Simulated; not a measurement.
# Zr2CO2 MXene bilayer (AA) in a perpendicular field, part 3 of 4

What dipole does a perpendicular field induce in the Zr2CO2 MXene bilayer (AA), and does the gap follow? A positive field points along +c.

Plane-wave DFT, LDA, built-in PAW (the session's first sound run).

So far, gap along the path (eV): step 3 (atoms held, field 0, start network) 0.814; step 4 (field 0.05 V/Å) 0.805; step 5 (field -0.05 V/Å) 0.805; step 6 (field 0.1 V/Å) 0.788; step 7 (field 0.2 V/Å) 0.749.

## (8) Atoms held, field 0.3 V/Å

Contents of input.yaml:

```yaml
crystal:
  lattice:
    - [3.3130839718, 0.0, 0.0]
    - [-1.6565419859, 2.8692148844, 0.0]
    - [0.0, 0.0, 28.4319218733]
  atoms:
    - { symbol: O, position: [0.3333333333, 0.6666666667, 0.3165456081] }
    - { symbol: Zr, position: [0.6666666667, 0.3333333333, 0.3471395461] }
    - { symbol: C, position: [0.0, 0.0, 0.3954733726] }
    - { symbol: Zr, position: [0.3333333333, 0.6666666667, 0.4438677991] }
    - { symbol: O, position: [0.6666666667, 0.3333333333, 0.4728815859] }
    - { symbol: O, position: [0.3333333333, 0.6666666667, 0.5271184141] }
    - { symbol: Zr, position: [0.6666666667, 0.3333333333, 0.5561322009] }
    - { symbol: C, position: [0.0, 0.0, 0.6045266274] }
    - { symbol: Zr, position: [0.3333333333, 0.6666666667, 0.6528604539] }
    - { symbol: O, position: [0.6666666667, 0.3333333333, 0.6834543919] }
kpoints:
  mp_grid: { grid: [18, 18, 1] }
  band_path:
    path: [[0, 0, 0], [0.5, 0, 0], [0.33333333, 0.33333333, 0], [0, 0, 0]]
    npoints: 16
hamiltonian:
  xc: lda
scf:
  occupations: { method: fermi_dirac, width: 0.02585 }
  convergence: { dr2_threshold: 1.0e-10 }
efield:
  axis: 3
  dipole_correction: true
  ramp_position: 0.9475
  ramp_width: 0.1049
  amplitude: 0.3
output:
  dos: { projected: true, e_range: [-6, 5] }
  bader: true
  write_potential: true
  write_density: true
  volumetric_format: npy
  elf: true
```

Command:

```
$ dft run input.yaml --threads 4 --pin off --max-ram 6144MiB --backend cpu --events-out ev --progress --plain --runs-dir out
```

Numbers of over 12 decimals in the logs are rounded to 6 here.

The program printed:

```text
[...]
Crystal: 10 atoms, lattice volume = 270.272 Å³
Basis set: ecut = 420 eV, 5363 PW (Γ)
Bands: 50, of which v1, the nominal top of the filled ones, is band 40 counted from 1 (39 counted from 0)
Symmetry: 6 space group operations
k-points: 37 of 324 (time reversal used)
[...]
--- Bader charges: 10 sites ---
  site symbol  charge [e]  shift [e]
     0      O     -1.2726     0.0003
     1     Zr      2.2129     0.0003
     2      C     -1.9133     0.0014
     3     Zr      2.2440     0.0003
     4      O     -1.2805     0.0003
     5      O     -1.2839     0.0003
     6     Zr      2.2402     0.0003
     7      C     -1.9131     0.0014
     8     Zr      2.2209     0.0003
     9      O     -1.2547     0.0003
  estimated error of the sums over rays = 5.8e-4 e
[key lines of the parts left out:]
SCF converged after 17 iterations
Free energy (F): -19029.891683 eV
Fermi energy:    3.371542 eV
Dipole field:    D = 0.113555 V/Å  (p = 0.169608 e·Å, saw-weighted, corrected)
```

It took 33 s on 4 threads of AMD EPYC 9R14 (Zen 4), shared host; peak memory 1 GiB.

The dipole is 0.170 e·Å, and the gap 0.706 eV.

## (9) Response, atoms held

This step: plane-wave DFT, LDA, built-in PAW; response to a field along the normal, atoms held.

The dipoles give the slope, and the difference of two potentials shows where the field is screened.

Numbers from this step:

- equivalent conductor thickness p/(ε₀AE): 10.76 Å
- distance between the outer atoms: 10.43 Å

Table of dipole of the cell by applied field:

```
applied field (V/Å)  dipole of the cell (e·Å)
             -0.050                   -0.0283
              0.000                    4.4e-7
              0.050                    0.0283
              0.100                    0.0565
              0.200                     0.113
              0.300                     0.170
```

Local field over the applied field, running mean. From the potentials at -0.05 and 0.05 V/Å; running mean over 2.5 Å. Local field over applied field against z:

```
z (Å)  local field over applied field
    5                           0.999
    6                           0.989
    7                           0.906
    8                           0.641
    9                           0.315
   10                           0.109
   11                          0.0569
   12                          0.0614
   13                           0.131
   14                           0.181
   15                           0.158
   16                          0.0895
   17                          0.0554
   18                          0.0720
   19                           0.203
   20                           0.494
   21                           0.810
   22                           0.971
   23                           0.997
   24                           1.000
```

The induced electron density oscillates, so the rows of the table below give means over windows of 0.5 Å about each position, cut where the curve ends. Its maxima inside the range that stand out by 2 % of the span (Å: e/Å³ per V/Å): 8.29: 0.00343, 9.18: 0.00189, 10.51: 6.9e-4, 12.74: 3.9e-4, 13.77: 3.0e-4, 15.10: 0.00173, 16.29: 6.1e-4, 18.66: 1.4e-4, 19.55: -0.00147. Its minima: 8.88: 0.00147, 9.77: -1.4e-4, 12.14: -6.1e-4, 13.33: -0.00173, 14.66: -3.0e-4, 15.70: -3.9e-4, 17.92: -6.9e-4, 19.25: -0.00189, 20.14: -0.00343.

Electrons, planar mean, per unit field. Table of induced electron density by z; means over each step:

```
z (Å)  induced electron density (e/Å³ per V/Å)
  4.5                                   9.5e-7
  5.0                                   3.5e-6
  5.5                                   1.3e-5
  6.0                                   4.5e-5
  6.5                                   1.5e-4
  7.0                                   4.8e-4
  7.5                                  0.00135
  8.0                                  0.00276
  8.5                                  0.00283
  9.0                                  0.00169
  9.5                                   6.2e-4
 10.0                                   6.4e-5
 10.5                                   5.8e-4
 11.0                                   1.7e-4
 11.5                                  -1.1e-4
 12.0                                  -5.2e-4
 12.5                                  -5.4e-5
 13.0                                  -6.0e-4
 13.5                                  -8.3e-4
 14.0                                   9.2e-5
 14.5                                  -1.0e-4
 15.0                                  0.00106
 15.5                                   3.5e-4
 16.0                                   1.7e-4
 16.5                                   4.8e-4
 17.0                                   7.1e-5
 17.5                                  -2.4e-4
 18.0                                  -5.6e-4
 18.5                                  -1.2e-5
 19.0                                  -8.5e-4
 19.5                                 -0.00175
 20.0                                 -0.00300
 20.5                                 -0.00258
 21.0                                 -0.00118
 21.5                                  -4.2e-4
 22.0                                  -1.3e-4
 22.5                                  -3.8e-5
 23.0                                  -1.1e-5
 23.5                                  -2.9e-6
 24.0                                  -8.1e-7
```

The smaller of the gaps on the path and on the k-mesh, counted as 0 under 0.03 eV. Gap against applied field:

```
applied field (V/Å)  gap (eV)
             -0.050     0.804
              0.000     0.814
              0.050     0.804
              0.100     0.788
              0.200     0.749
              0.300     0.706
```

By hand: between -0.05 and 0.05 V/Å the dipole changes by 0.05653 e·Å, a slope of 0.5653 e·Å²/V. A perfect conductor of thickness t has p = ε₀AEt, so t = 180.95 × 0.5653 / 9.506 = 10.76 Å (e/ε₀ = 180.95 V·Å, A in Å²).

The induced dipole is that of a conductor 10.76 Å thick.

## (10) With spin-orbit coupling, k-mesh 12×12×1

This step: plane-wave DFT, PBE, fully relativistic PAW with spin-orbit coupling.

Heavy atoms split their bands by spin-orbit coupling, so this run uses fully relativistic files and two-component states.

Edit input.yaml of step 8 so:

```diff
@@ -17,3 +17,3 @@
 kpoints:
-  mp_grid: { grid: [18, 18, 1] }
+  mp_grid: { grid: [12, 12, 1] }
   band_path:
@@ -22,6 +22,10 @@
 hamiltonian:
-  xc: lda
+  xc: pbe
+  pseudopotentials: { kind: paw_fr }
+magnetization:
+  noncollinear: true
+  spin_orbit: true
 scf:
   occupations: { method: fermi_dirac, width: 0.02585 }
-  convergence: { dr2_threshold: 1.0e-10 }
+  convergence: { dr2_threshold: 1.0e-09 }
 efield:
@@ -29,8 +33,6 @@
   dipole_correction: true
-  ramp_position: 0.9475
-  ramp_width: 0.1049
-  amplitude: 0.3
+  ramp_position: 0.97
+  ramp_width: 0.06
+  amplitude: 0
 output:
-  dos: { projected: true, e_range: [-6, 5] }
-  bader: true
   write_potential: true
@@ -38,2 +40 @@
   volumetric_format: npy
-  elf: true
```

The program printed:

```text
[...]
non-collinear run that drives no moment, with spin-orbit: no starting moment large enough to seed its density (crystal.atoms[].spin), no starting occupations that ask for one, no magnetisation constraint and no magnetic field, so the semilocal B_xc is pinned to zero
Crystal: 10 atoms, lattice volume = 270.272 Å³
Basis set: ecut = 420 eV, 5363 PW (Γ)
Bands: 100, of which v1, the nominal top of the filled ones, is band 80 counted from 1 (79 counted from 0)
Symmetry: 6 space group operations + 6 with time reversal
k-points: 19 of 144 (time reversal used)
Projection manifold: j_resolved (fully-relativistic pseudo-atomic orbitals)
[...]
SCF iter   1: F=—  HF=-19535.685048 eV  |F-HF|=—  |Δ(HF+E_count)|=         —  Δρ=1.20e-1  dr2=4.96e1  dr2_m=0.00e0 (ungated)  ethr=3.10e-3  |M|=0.00e0 ∫|m|=0.00e0 μB  |m|>n=0.0e0 m-floor=0.0e0 τ_xc=0.0e0  β_m=0.30  p=0.000 e·Å  D=1.40e-13 V/Å  ΔV_dip=-0.00 eV  dr2_dipole=1.12e-8  V_vac-E_F(+/−)=9.66/9.66 eV  ⟨swp⟩=7.4  Hψ=10383  notcnv=0  defer=80
[...]
spin=Noncollinear: Resta preconditioning applied to the charge; magnetization (m_x, m_y, m_z) channels mix plain (no charge-response kernel on spin).
SCF iter   2: F=—  HF=-19523.574409 eV  |F-HF|=—  |Δ(HF+E_count)|=    1.21e1  Δρ=3.49e-2  dr2=4.74e0  dr2_m=0.00e0 (ungated)  ethr=3.10e-3  |M|=0.00e0 ∫|m|=0.00e0 μB  |m|>n=0.0e0 m-floor=0.0e0 τ_xc=0.0e0  β_m=0.35  p=0.000 e·Å  D=1.76e-5 V/Å  ΔV_dip=-0.00 eV  dr2_dipole=1.35e-8  V_vac-E_F(+/−)=7.45/7.45 eV  ⟨swp⟩=3.8  Hψ=4748  notcnv=0  defer=286
[...]
SCF iter  16: F=-19522.521741 eV  HF=-19522.521741 eV  |F-HF|=2.73e-10  |Δ(HF+E_count)|=  1.46e-10  Δρ=3.91e-7  dr2=3.03e-10  dr2_m=0.00e0 (ungated)  ethr=1.25e-12  |M|=0.00e0 ∫|m|=0.00e0 μB  |m|>n=0.0e0 m-floor=0.0e0 τ_xc=0.0e0  p=0.000 e·Å  D=1.29e-7 V/Å  ΔV_dip=-0.00 eV  dr2_dipole=2.84e-12  V_vac-E_F(+/−)=4.66/4.66 eV  ⟨swp⟩=14.3  Hψ=9417  notcnv=0
SCF 1 converged in 16 iterations: F = -19522.521741 eV  dr2 = 3.03e-10
[...]
SCF converged after 16 iterations
Magnetization: |M| = 0.0000 μB,  M = (+0.0000, +0.0000, +0.0000) μB
Absolute magnetization: 0.0000 μB (∫|m|)
  site 0: m = (+0.0000, +0.0000, +0.0000) μB, |m| = 0.0000 μB  (R = 0.87 Å)
  site 1: m = (+0.0000, +0.0000, +0.0000) μB, |m| = 0.0000 μB  (R = 0.87 Å)
  site 2: m = (+0.0000, +0.0000, +0.0000) μB, |m| = 0.0000 μB  (R = 0.97 Å)
  site 3: m = (+0.0000, +0.0000, +0.0000) μB, |m| = 0.0000 μB  (R = 0.86 Å)
  site 4: m = (+0.0000, +0.0000, +0.0000) μB, |m| = 0.0000 μB  (R = 0.86 Å)
  site 5: m = (+0.0000, +0.0000, +0.0000) μB, |m| = 0.0000 μB  (R = 0.86 Å)
  site 6: m = (+0.0000, +0.0000, +0.0000) μB, |m| = 0.0000 μB  (R = 0.86 Å)
  site 7: m = (+0.0000, +0.0000, +0.0000) μB, |m| = 0.0000 μB  (R = 0.97 Å)
  site 8: m = (+0.0000, +0.0000, +0.0000) μB, |m| = 0.0000 μB  (R = 0.87 Å)
  site 9: m = (+0.0000, +0.0000, +0.0000) μB, |m| = 0.0000 μB  (R = 0.87 Å)
Free energy (F): -19522.521741 eV
[...]
Internal energy: -19522.521741 eV  (E = F + TS)
E sigma→0 (E₀):  -19522.521741 eV
Fermi energy:    3.724744 eV
Dipole field:    D = -0.000002 V/Å  (p = -0.000003 e·Å, saw-weighted, corrected)
Work function:   Φ+ = 4.6575 eV   Φ− = 4.6575 eV
[...]
--- Band table (eV; the first three rows and the last of 19) ---
  k-point 0: bands = [... 76 lower, 3.2795, 3.2795, 3.3022, 3.3022, 5.0094, 5.0094, 5.0095, 5.0095, ... 16 higher]
  k-point 1: bands = [... 76 lower, 2.9246, 2.9246, 3.1093, 3.1093, 5.1103, 5.1103, 5.1558, 5.1558, ... 16 higher]
  k-point 2: bands = [... 76 lower, 2.5262, 2.5262, 2.6740, 2.6740, 4.8265, 4.8265, 4.9807, 4.9807, ... 16 higher]
  k-point 18: bands = [... 76 lower, 1.1793, 1.1793, 1.2008, 1.2008, 5.2078, 5.2078, 5.3859, 5.3859, ... 16 higher]
```

It took 93 s on 4 threads; peak memory 2.9 GiB.

This step gave:

```
dipole along the normal            : -2.72e-6 e·Å
gap along the path                 : 0.8614 eV
smallest direct gap along the path : 1.707 eV
ionisation energy, upper face      : 5.080 eV
electron affinity, upper face      : 4.219 eV
gap, the smaller of path and mesh  : 0.8614 eV
```

The electronic bands at the labelled points (eV, zero at the Fermi level of the run, which the smearing sets inside the gap):

```
  point  band 77  band 78  band 79  band 80  band 81  band 82  band 83  band 84
      Γ    -0.45    -0.45    -0.42    -0.42     1.28     1.28     1.28     1.28
halfway    -1.39    -1.39    -1.25    -1.25     0.84     0.84     1.15     1.15
      M    -1.55    -1.55    -1.52    -1.52     0.44     0.44     1.03     1.03
halfway    -2.03    -2.03    -1.95    -1.95     1.20     1.20     1.50     1.50
      K    -2.55    -2.55    -2.52    -2.52     1.48     1.48     1.66     1.66
halfway    -1.60    -1.60    -1.32    -1.32     1.22     1.22     1.35     1.35
      Γ    -0.45    -0.45    -0.42    -0.42     1.28     1.28     1.28     1.28
```

The gap is 0.86 eV, with the valence edge 5.08 eV and the conduction edge 4.22 eV under the upper vacuum level.

## (11) With spin-orbit coupling, k-mesh 12×12×1, field -0.2 V/Å

The same in a field along the normal.

Edit input.yaml of step 10 so:

```diff
@@ -18,5 +18,3 @@
   mp_grid: { grid: [12, 12, 1] }
-  band_path:
-    path: [[0, 0, 0], [0.5, 0, 0], [0.33333333, 0.33333333, 0], [0, 0, 0]]
-    npoints: 16
+  band_path: { path: [[0, 0, 0], [0.12, 0, 0]], npoints: 24 }
 hamiltonian:
@@ -33,5 +31,5 @@
   dipole_correction: true
-  ramp_position: 0.97
-  ramp_width: 0.06
-  amplitude: 0
+  ramp_position: 0.9501
+  ramp_width: 0.0999
+  amplitude: -0.2
 output:
```

The program printed:

```text
[...]
Crystal: 10 atoms, lattice volume = 270.272 Å³
Basis set: ecut = 420 eV, 5363 PW (Γ)
Bands: 100, of which v1, the nominal top of the filled ones, is band 80 counted from 1 (79 counted from 0)
Symmetry: 6 space group operations + 6 with time reversal
k-points: 19 of 144 (time reversal used)
[...]
k-point 0: bands = [... 76 lower, 3.3255, 3.3255, 3.3598, 3.3598, 4.9871, 4.9871, 4.9893, 4.9893, ... 16 higher]
  k-point 1: bands = [... 76 lower, 2.9265, 2.9335, 3.1306, 3.1313, 5.0600, 5.0716, 5.1878, 5.1991, ... 16 higher]
  k-point 2: bands = [... 76 lower, 2.5481, 2.5481, 2.6940, 2.6945, 4.7960, 4.8026, 5.0027, 5.0084, ... 16 higher]
  k-point 18: bands = [... 76 lower, 1.1389, 1.1695, 1.2449, 1.2644, 5.1830, 5.1852, 5.4049, 5.4094, ... 16 higher]
[key lines of the parts left out:]
SCF converged after 16 iterations
Magnetization: |M| = 0.0000 μB,  M = (+0.0000, +0.0000, +0.0000) μB
Free energy (F): -19522.533028 eV
Fermi energy:    3.744189 eV
Dipole field:    D = -0.075583 V/Å  (p = -0.112892 e·Å, saw-weighted, corrected)
```

Run time: 73 s. Hardware: 4 threads; peak memory 2.9 GiB; 4.8 min of CPU time.

This step gave:

- dipole along the normal: -0.1129 e·Å
- gap along the path: 1.605 eV
- smallest direct gap along the path: 1.627 eV
- gap, the smaller of path and mesh: 0.7942 eV

The dipole is -0.113 e·Å, and the gap 0.794 eV.

[end of part 3 of 4]

[Logs are printed without paths, hosts, clocks, repeated set-up lines and the standing remarks that a program may print on its own settings, such as how far it seeks lower states.]

[Hosts, paths, dates, database ids (printed as entryN), source tags and the programs' standing remarks are cut or masked in the printed files.]

[Maps of the electrostatic potential energy from the program leave out the sawtooth potential of an applied field or a dipole correction, so their vacuum need not be flat; planar profiles and work functions include it.]
